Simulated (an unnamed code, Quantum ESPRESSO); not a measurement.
# honeycomb ZnO, 1 layer: response to a perpendicular field, part 4 of 5

How does honeycomb ZnO, 1 layer respond to a gate-like field without added charge?

Quantum ESPRESSO 7.5; plane-wave DFT, PBE, GBRV ultrasoft pseudopotentials; geometry and cross-check by the unnamed code with PAW datasets.

So far. Step 6 (Self-consistent run: field 0.1 V/Å): The dipole goes from 0.0000 to 0.0114 e Å, 0.1141 e Å per V/Å. Step 7 (Electrostatic potential): The slope in the vacuum is 0.100 eV/Å for an applied 0.10 V/Å, as it should be.

**8. Self-consistent run: field 0.2 V/Å**

Input file f2.in:

```
&control
  prefix = 'f2'
  outdir = './out'
  pseudo_dir = './pseudo'
  calculation = 'scf'
  tprnfor = .true.
  tefield = .true.
  dipfield = .true.
/
&system
  ibrav = 0
  nat = 2
  ntyp = 2
  ecutwfc = 40
  ecutrho = 200
  occupations = 'smearing'
  smearing = 'fd'
  degauss = 0.004
  edir = 3
  emaxpos = 0.97
  eopreg = 0.04
  eamp = 0.00388938
/
&electrons
  conv_thr = 1e-09
  mixing_beta = 0.4
  electron_maxstep = 120
  mixing_mode = 'plain'
  startingpot = 'file'
/
ATOMIC_SPECIES
  O   15.9990  o_pbe_v1.2.uspp.F.UPF
  Zn  65.3800  zn_pbe_v1.uspp.F.UPF
CELL_PARAMETERS angstrom
  3.27765613452329 -0.00000000000000 0.00000000000000
  -1.63882806726165 2.83853347736708 0.00000000000000
  0.00000000000000 0.00000000000000 17.00000000000000
ATOMIC_POSITIONS crystal
  O   0.666666666667 0.333333333333 0.499999958694
  Zn  0.333333333333 0.666666666667 0.500000041306
K_POINTS automatic
  12 12 1 0 0 0
```

Launch:

```bash
> cp -r out/f0.save out/f2.save
> OMP_NUM_THREADS=1 mpirun -n 4 pw.x -nk 4 -in f2.in > f2.out
```

What it wrote:

```text
[banner, memory and clock lines left out]
Program PWSCF v.7.5 starts
[...]
number of electrons       =        26.00
     number of Kohn-Sham states=           17
     kinetic-energy cutoff     =      40.0000  Ry
     charge density cutoff     =     200.0000  Ry
[...]
number of k points=    74  Fermi-Dirac smearing, width (Ry)=  0.0040
[...]
Dense  grid:    50821 G-vectors     FFT dimensions: (  27,  27, 150)
[...]
The initial density is read from file :
[...]
negative rho (up, down):  5.248E-04 0.000E+00
[...]
Starting wfcs are   17 randomized atomic wfcs
[...]
negative rho (up, down):  5.232E-04 0.000E+00
[...]
estimated scf accuracy    <       0.00094621 Ry
[...]
negative rho (up, down):  5.234E-04 0.000E+00
[...]
estimated scf accuracy    <       0.00002696 Ry
[...]
negative rho (up, down):  5.235E-04 0.000E+00
[...]
estimated scf accuracy    <       0.00000089 Ry
[...]
negative rho (up, down):  5.236E-04 0.000E+00
[...]
estimated scf accuracy    <       0.00000014 Ry
[...]
negative rho (up, down):  5.236E-04 0.000E+00
[...]
estimated scf accuracy    <       0.00000002 Ry
[...]
negative rho (up, down):  5.236E-04 0.000E+00
[...]
estimated scf accuracy    <          2.5E-09 Ry
[...]
negative rho (up, down):  5.236E-04 0.000E+00
[...]
estimated scf accuracy    <          1.4E-09 Ry
[...]
negative rho (up, down):  5.236E-04 0.000E+00
[...]
Computed dipole along edir(3) :
        Dipole                0.0432 Ry au,          0.1098 Debye
        Dipole field          0.0005 Ry au,
        E field amplitude [Ha a.u.]:  3.8894E-03
        Potential amp.        0.2085 Ry
        Total length         30.8403 bohr
[...]
the Fermi energy is    -2.2146 ev
!    total energy              =    -493.88290751 Ry
     estimated scf accuracy    <          1.2E-11 Ry
     smearing contrib. (-TS)   =      -0.00000000 Ry
     internal energy E=F+TS    =    -493.88290751 Ry
[...]
one-electron contribution =   -1543.68897706 Ry
     hartree contribution      =     771.19164288 Ry
     xc contribution           =     -49.52683246 Ry
     ewald contribution        =     328.14157307 Ry
     electric field correction =      -0.00031394 Ry
     convergence has been achieved in   8 iterations
     negative rho (up, down):  5.236E-04 0.000E+00
[...]
Total force =     0.003534     Total SCF correction =     0.000017
[...]
```

Read from the output:

```
free energy                          : -6719.6193 eV
Fermi energy                         : -2.215 eV
dipole along the normal              : 0.02286 e·Å
valence top, on the run's zero       : -3.086 eV
conduction bottom, on the run's zero : -1.397 eV
gap by band count                    : 1.689 eV
```

The dipole goes from 0.0000 to 0.0229 e Å, 0.1143 e Å per V/Å.

**9. Potential by pp.x**

Input file f2.pot.in:

```
&inputpp
  prefix = 'f2'
  outdir = './out'
  filplot = 'f2.pot.dat'
  plot_num = 11
/
```

Launch:

```bash
> OMP_NUM_THREADS=1 mpirun -n 4 pp.x -in f2.pot.in > f2.pot.out
```

Numbers from this step:

* slope of the potential above: 0.2000 eV/Å
* upper vacuum line continued to the top atoms, over the valence top: 4.994 eV
* slope of the potential below: 0.2000 eV/Å
* lower vacuum line continued to the bottom atoms, over the valence top: 5.438 eV

The slope in the vacuum is 0.200 eV/Å for an applied 0.20 V/Å, as it should be.

**10. Bands along a path: field 0.2 V/Å**

Input file f2.bands.in:

```
&control
  prefix = 'f2.bands'
  outdir = './out'
  pseudo_dir = './pseudo'
  calculation = 'bands'
  tefield = .true.
  dipfield = .true.
/
&system
  ibrav = 0
  nat = 2
  ntyp = 2
  ecutwfc = 40
  ecutrho = 200
  occupations = 'smearing'
  smearing = 'fd'
  degauss = 0.004
  edir = 3
  emaxpos = 0.97
  eopreg = 0.04
  eamp = 0.00388938
  nbnd = 19
/
&electrons
  conv_thr = 1e-07
  mixing_beta = 0.4
  electron_maxstep = 120
  mixing_mode = 'local-TF'
/
ATOMIC_SPECIES
  O   15.9990  o_pbe_v1.2.uspp.F.UPF
  Zn  65.3800  zn_pbe_v1.uspp.F.UPF
CELL_PARAMETERS angstrom
  3.27765613452329 -0.00000000000000 0.00000000000000
  -1.63882806726165 2.83853347736708 0.00000000000000
  0.00000000000000 0.00000000000000 17.00000000000000
ATOMIC_POSITIONS crystal
  O   0.666666666667 0.333333333333 0.499999958694
  Zn  0.333333333333 0.666666666667 0.500000041306
K_POINTS crystal_b
4
  0.0000000000 0.0000000000 0.0000000000 14
  0.5000000000 0.0000000000 0.0000000000 14
  0.3333333333 0.3333333333 0.0000000000 14
  0.0000000000 0.0000000000 0.0000000000 1
```

Launch:

```bash
> cp -r out/f2.save out/f2.bands.save
> cp out/f2.xml out/f2.bands.xml
> OMP_NUM_THREADS=1 mpirun -n 4 pw.x -nk 4 -in f2.bands.in > f2.bands.out
```

What it wrote:

```text
[banner, memory and clock lines left out]
Program PWSCF v.7.5 starts
[citation notice left out]

[...]
bravais-lattice index     =            0
     lattice parameter (alat)  =       6.1939  a.u.
     unit-cell volume          =    1067.3404 (a.u.)^3
     number of atoms/cell      =            2
     number of atomic types    =            2
     number of electrons       =        26.00
     number of Kohn-Sham states=           19
     kinetic-energy cutoff     =      40.0000  Ry
     charge density cutoff     =     200.0000  Ry
     Exchange-correlation= SLA  PW   PBE  PBE
                           (   1   4   3   4   0   0   0)

[...]
PseudoPot. # 1 for O  read from file:
     ./pseudo/o_pbe_v1.2.uspp.F.UPF
     Pseudo is Ultrasoft + core correction, Zval =  6.0
     Generated by new atomic code, or converted to UPF format
     Using radial grid of  737 points,  5 beta functions with:
                l(1) =   0
                l(2) =   0
                l(3) =   1
                l(4) =   1
                l(5) =   2
     Q(r) pseudized with  8 coefficients,  rinner =    0.900   0.900   0.900
                                                       0.900   0.900

     PseudoPot. # 2 for Zn read from file:
     ./pseudo/zn_pbe_v1.uspp.F.UPF
     Pseudo is Ultrasoft, Zval = 20.0
     Generated by new atomic code, or converted to UPF format
     Using radial grid of  943 points,  6 beta functions with:
                l(1) =   0
                l(2) =   0
                l(3) =   1
                l(4) =   1
                l(5) =   2
                l(6) =   2
     Q(r) pseudized with  8 coefficients,  rinner =    1.100   1.100   1.100
                                                       1.100   1.100

     atomic species   valence    mass     pseudopotential
     O                 6.00    15.99900     O ( 1.00)
     Zn               20.00    65.38000     Zn( 1.00)

     No symmetry found

[...]
number of k points=    43  Fermi-Dirac smearing, width (Ry)=  0.0040
[...]
Dense  grid:    50821 G-vectors     FFT dimensions: (  27,  27, 150)

     Smooth grid:    36573 G-vectors     FFT dimensions: (  25,  25, 135)

     The potential is recalculated from file :
     ./out/f2.bands.save/charge-density

     negative rho (up, down):  5.236E-04 0.000E+00

     Adding external electric field

     Computed dipole along edir(3) :
        Dipole                0.0432 Ry au,          0.1098 Debye
        Dipole field          0.0005 Ry au,

        E field amplitude [Ha a.u.]:  3.8894E-03
        Potential amp.        0.2085 Ry
        Total length         30.8403 bohr

     Starting wfcs are   17 randomized atomic wfcs +    2 random wfcs

     Band Structure Calculation
     Davidson diagonalization with overlap

     ethr =  3.85E-10,  avg # of iterations = 34.6

     End of band structure calculation

          k = 0.0000 0.0000 0.0000 (  4613 PWs)   bands (ev):

  -126.8605 -81.1985 -80.9741 -80.9741 -20.5270  -9.2563  -9.2563  -7.8325
    -7.8214  -7.8214  -5.6131  -3.0864  -3.0864  -1.3971   0.9604   1.5867
     2.6236   3.1373   5.0386

          k = 0.0357 0.0206 0.0000 (  4579 PWs)   bands (ev):

  -126.8605 -81.1985 -80.9741 -80.9741 -20.5211  -9.2588  -9.2477  -7.8322
    -7.8304  -7.8219  -5.5908  -3.1719  -3.1087  -1.3130   0.9831   1.6044
     2.6500   3.1570   5.0642

[...]
```

Band numbers count within the set of bands kept for display. The electronic bands at the labelled points (eV, zero at the highest filled level of the SCF mesh; v1 is the highest filled band, c1 the lowest empty one):

```tsv
point	v4	v3	v2	v1	c1	c2	c3	c4
Γ	-4.73	-2.53	0.00	0.00	1.69	4.05	4.67	5.71
halfway	-4.69	-2.03	-1.70	-0.89	3.72	5.05	5.56	6.91
M	-4.60	-3.74	-1.87	-0.90	6.07	6.26	7.74	8.69
halfway	-4.52	-3.78	-2.57	-0.82	6.46	6.74	8.06	9.07
K	-4.15	-3.74	-3.64	-0.72	6.82	7.33	8.93	9.62
halfway	-4.67	-2.29	-1.50	-1.36	4.23	5.32	5.90	7.30
Γ	-4.73	-2.53	0.00	0.00	1.69	4.05	4.67	5.71
```

Upper empty bands that drop with the field can be states of the vacuum, held by the sawtooth; they depend on the cell's width.

Along this path the valence top lies at Γ and the conduction bottom at Γ.

**11. Self-consistent run: field 0.4 V/Å**

f3.in, as its differences from the input of step 8:

```diff
@@ -1,3 +1,3 @@
 &control
-  prefix = 'f2'
+  prefix = 'f3'
   outdir = './out'
@@ -21,3 +21,3 @@
   eopreg = 0.04
-  eamp = 0.00388938
+  eamp = 0.00777876
 /
```

Launch:

```bash
> cp -r out/f0.save out/f3.save
> OMP_NUM_THREADS=1 mpirun -n 4 pw.x -nk 4 -in f3.in > f3.out
```

What it wrote:

```text
[banner, memory and clock lines left out]
Program PWSCF v.7.5 starts
[...]
number of electrons       =        26.00
     number of Kohn-Sham states=           17
     kinetic-energy cutoff     =      40.0000  Ry
     charge density cutoff     =     200.0000  Ry
[...]
number of k points=    74  Fermi-Dirac smearing, width (Ry)=  0.0040
[...]
Dense  grid:    50821 G-vectors     FFT dimensions: (  27,  27, 150)
[...]
The initial density is read from file :
[...]
negative rho (up, down):  5.248E-04 0.000E+00
[...]
Starting wfcs are   17 randomized atomic wfcs
[...]
negative rho (up, down):  5.182E-04 0.000E+00
[...]
estimated scf accuracy    <       0.00382036 Ry
[...]
negative rho (up, down):  5.191E-04 0.000E+00
[...]
estimated scf accuracy    <       0.00012540 Ry
[...]
negative rho (up, down):  5.193E-04 0.000E+00
[...]
estimated scf accuracy    <       0.00000397 Ry
[...]
negative rho (up, down):  5.200E-04 0.000E+00
[...]
estimated scf accuracy    <       0.00000091 Ry
[...]
negative rho (up, down):  5.201E-04 0.000E+00
[...]
estimated scf accuracy    <       0.00000004 Ry
[...]
negative rho (up, down):  5.203E-04 0.000E+00
[...]
estimated scf accuracy    <          7.1E-09 Ry
[...]
negative rho (up, down):  5.203E-04 0.000E+00
[...]
estimated scf accuracy    <          2.8E-09 Ry
[...]
negative rho (up, down):  5.203E-04 0.000E+00
[...]
Computed dipole along edir(3) :
        Dipole                0.0865 Ry au,          0.2198 Debye
        Dipole field          0.0010 Ry au,
        E field amplitude [Ha a.u.]:  7.7788E-03
        Potential amp.        0.4170 Ry
        Total length         30.8403 bohr
[...]
the Fermi energy is    -2.2002 ev
!    total energy              =    -493.88341170 Ry
     estimated scf accuracy    <          5.1E-11 Ry
     smearing contrib. (-TS)   =      -0.00000000 Ry
     internal energy E=F+TS    =    -493.88341170 Ry
[...]
one-electron contribution =   -1543.67746550 Ry
     hartree contribution      =     771.18025577 Ry
     xc contribution           =     -49.52651763 Ry
     ewald contribution        =     328.14157307 Ry
     electric field correction =      -0.00125741 Ry
     convergence has been achieved in   8 iterations
     negative rho (up, down):  5.203E-04 0.000E+00
[...]
Total force =     0.007074     Total SCF correction =     0.000075
[...]
```

Numbers from this step:

```
free energy                          : -6719.6261 eV
Fermi energy                         : -2.200 eV
dipole along the normal              : 0.04576 e·Å
valence top, on the run's zero       : -3.063 eV
conduction bottom, on the run's zero : -1.390 eV
gap by band count                    : 1.673 eV
```

The dipole goes from 0.0000 to 0.0458 e Å, 0.1144 e Å per V/Å.

**12. Potential by pp.x**

Input file f3.pot.in:

```
&inputpp
  prefix = 'f3'
  outdir = './out'
  filplot = 'f3.pot.dat'
  plot_num = 11
/
```

Launch:

```bash
> OMP_NUM_THREADS=1 mpirun -n 4 pp.x -in f3.pot.in > f3.pot.out
```

This step gave:

```
slope of the potential above                                          : 0.4000 eV/Å
upper vacuum line continued to the top atoms, over the valence top    : 4.779 eV
slope of the potential below                                          : 0.3999 eV/Å
lower vacuum line continued to the bottom atoms, over the valence top : 5.669 eV
```

The slope in the vacuum is 0.400 eV/Å for an applied 0.40 V/Å, as it should be.

Each curve counts from the valence top of its own run.

The runs together. Potential energy against z:

```tsv
z (Å)	potential at 0 V/Å (eV)	potential at 0.1 V/Å (eV)	potential at 0.2 V/Å (eV)	potential at 0.4 V/Å (eV)
0.0	5.21	4.84	4.48	3.75
0.5	5.21	4.53	3.84	2.47
1.0	5.21	4.58	3.94	2.67
1.5	5.21	4.63	4.04	2.87
2.0	5.21	4.68	4.14	3.07
2.5	5.21	4.73	4.24	3.27
3.0	5.21	4.78	4.34	3.47
3.5	5.21	4.83	4.44	3.67
4.0	5.21	4.88	4.54	3.87
4.5	5.21	4.92	4.64	4.07
5.0	5.21	4.97	4.74	4.27
5.5	5.21	5.02	4.83	4.46
6.0	5.19	5.05	4.91	4.64
6.5	5.12	5.02	4.93	4.75
7.0	4.79	4.74	4.69	4.59
7.5	3.27	3.25	3.23	3.20
8.0	-4.56	-4.56	-4.57	-4.58
8.5	-15.1	-15.1	-15.1	-15.1
9.0	-4.56	-4.55	-4.55	-4.53
9.5	3.27	3.29	3.31	3.35
10.0	4.79	4.84	4.90	5.00
10.5	5.12	5.21	5.31	5.50
11.0	5.19	5.33	5.48	5.76
11.5	5.21	5.40	5.59	5.98
12.0	5.21	5.45	5.69	6.18
12.5	5.21	5.50	5.79	6.38
13.0	5.21	5.55	5.89	6.58
13.5	5.21	5.60	5.99	6.78
14.0	5.21	5.65	6.09	6.98
14.5	5.21	5.70	6.19	7.18
15.0	5.21	5.75	6.29	7.38
15.5	5.21	5.80	6.39	7.58
16.0	5.21	5.85	6.49	7.78
16.5	5.21	5.83	6.45	7.69
```

**13. Band structure: field 0.4 V/Å**

f3.bands.in, as its differences from the input of step 10:

```diff
@@ -1,3 +1,3 @@
 &control
-  prefix = 'f2.bands'
+  prefix = 'f3.bands'
   outdir = './out'
@@ -20,3 +20,3 @@
   eopreg = 0.04
-  eamp = 0.00388938
+  eamp = 0.00777876
   nbnd = 19
```

Launch:

```bash
> cp -r out/f3.save out/f3.bands.save
> cp out/f3.xml out/f3.bands.xml
> OMP_NUM_THREADS=1 mpirun -n 4 pw.x -nk 4 -in f3.bands.in > f3.bands.out
```

What it wrote:

```text
[banner, memory and clock lines left out]
Program PWSCF v.7.5 starts
[citation notice left out]

[...]
bravais-lattice index     =            0
     lattice parameter (alat)  =       6.1939  a.u.
     unit-cell volume          =    1067.3404 (a.u.)^3
     number of atoms/cell      =            2
     number of atomic types    =            2
     number of electrons       =        26.00
     number of Kohn-Sham states=           19
     kinetic-energy cutoff     =      40.0000  Ry
     charge density cutoff     =     200.0000  Ry
     Exchange-correlation= SLA  PW   PBE  PBE
                           (   1   4   3   4   0   0   0)

[...]
PseudoPot. # 1 for O  read from file:
     ./pseudo/o_pbe_v1.2.uspp.F.UPF
     Pseudo is Ultrasoft + core correction, Zval =  6.0
     Generated by new atomic code, or converted to UPF format
     Using radial grid of  737 points,  5 beta functions with:
                l(1) =   0
                l(2) =   0
                l(3) =   1
                l(4) =   1
                l(5) =   2
     Q(r) pseudized with  8 coefficients,  rinner =    0.900   0.900   0.900
                                                       0.900   0.900

     PseudoPot. # 2 for Zn read from file:
     ./pseudo/zn_pbe_v1.uspp.F.UPF
     Pseudo is Ultrasoft, Zval = 20.0
     Generated by new atomic code, or converted to UPF format
     Using radial grid of  943 points,  6 beta functions with:
                l(1) =   0
                l(2) =   0
                l(3) =   1
                l(4) =   1
                l(5) =   2
                l(6) =   2
     Q(r) pseudized with  8 coefficients,  rinner =    1.100   1.100   1.100
                                                       1.100   1.100

     atomic species   valence    mass     pseudopotential
     O                 6.00    15.99900     O ( 1.00)
     Zn               20.00    65.38000     Zn( 1.00)

     No symmetry found

[...]
number of k points=    43  Fermi-Dirac smearing, width (Ry)=  0.0040
[...]
Dense  grid:    50821 G-vectors     FFT dimensions: (  27,  27, 150)

     Smooth grid:    36573 G-vectors     FFT dimensions: (  25,  25, 135)

     The potential is recalculated from file :
     ./out/f3.bands.save/charge-density

     negative rho (up, down):  5.203E-04 0.000E+00

     Adding external electric field

     Computed dipole along edir(3) :
        Dipole                0.0865 Ry au,          0.2198 Debye
        Dipole field          0.0010 Ry au,

        E field amplitude [Ha a.u.]:  7.7788E-03
        Potential amp.        0.4170 Ry
        Total length         30.8403 bohr

     Starting wfcs are   17 randomized atomic wfcs +    2 random wfcs

     Band Structure Calculation
     Davidson diagonalization with overlap

     ethr =  3.85E-10,  avg # of iterations = 33.4

     End of band structure calculation

          k = 0.0000 0.0000 0.0000 (  4613 PWs)   bands (ev):

  -126.8369 -81.1748 -80.9505 -80.9505 -20.5041  -9.2329  -9.2329  -7.8090
    -7.7976  -7.7976  -5.5910  -3.0633  -3.0633  -1.3903   0.2032   1.3364
     2.5442   3.4128   5.1105

          k = 0.0357 0.0206 0.0000 (  4579 PWs)   bands (ev):

  -126.8369 -81.1748 -80.9506 -80.9505 -20.4982  -9.2354  -9.2243  -7.8093
    -7.8061  -7.7982  -5.5687  -3.1489  -3.0857  -1.3070   0.2278   1.3559
     2.5639   3.4370   5.1317

[...]
```

Band numbers count within the set of bands kept for display. The electronic bands at the labelled points (eV, zero at the highest filled level of the SCF mesh; v1 is the highest filled band, c1 the lowest empty one):

```tsv
point	v4	v3	v2	v1	c1	c2	c3	c4
Γ	-4.73	-2.53	0.00	0.00	1.67	3.27	4.40	5.61
halfway	-4.69	-2.03	-1.70	-0.89	3.66	4.46	5.24	6.57
M	-4.60	-3.74	-1.87	-0.90	6.01	6.28	7.64	7.94
halfway	-4.52	-3.78	-2.57	-0.82	6.39	6.78	7.95	8.35
K	-4.15	-3.74	-3.64	-0.72	6.78	7.36	8.81	9.32
halfway	-4.67	-2.29	-1.50	-1.36	4.15	4.86	5.49	6.90
Γ	-4.73	-2.53	0.00	0.00	1.67	3.27	4.40	5.61
```

Upper empty bands that drop with the field can be states of the vacuum, held by the sawtooth; they depend on the cell's width.

Along this path the valence top lies at Γ and the conduction bottom at Γ.

(Part 4 of 5 ends here.)

[Logs are printed without paths, hosts, clocks, repeated set-up lines and the standing remarks that a program may print on its own settings, such as how far it seeks lower states.]

[Hosts, paths, dates, database ids (printed as entryN), source tags and the programs' standing remarks are cut or masked in the printed files.]

[Maps of the electrostatic potential energy from the unnamed code leave out the sawtooth potential of an applied field or a dipole correction, so their vacuum need not be flat; planar profiles and work functions include it.]
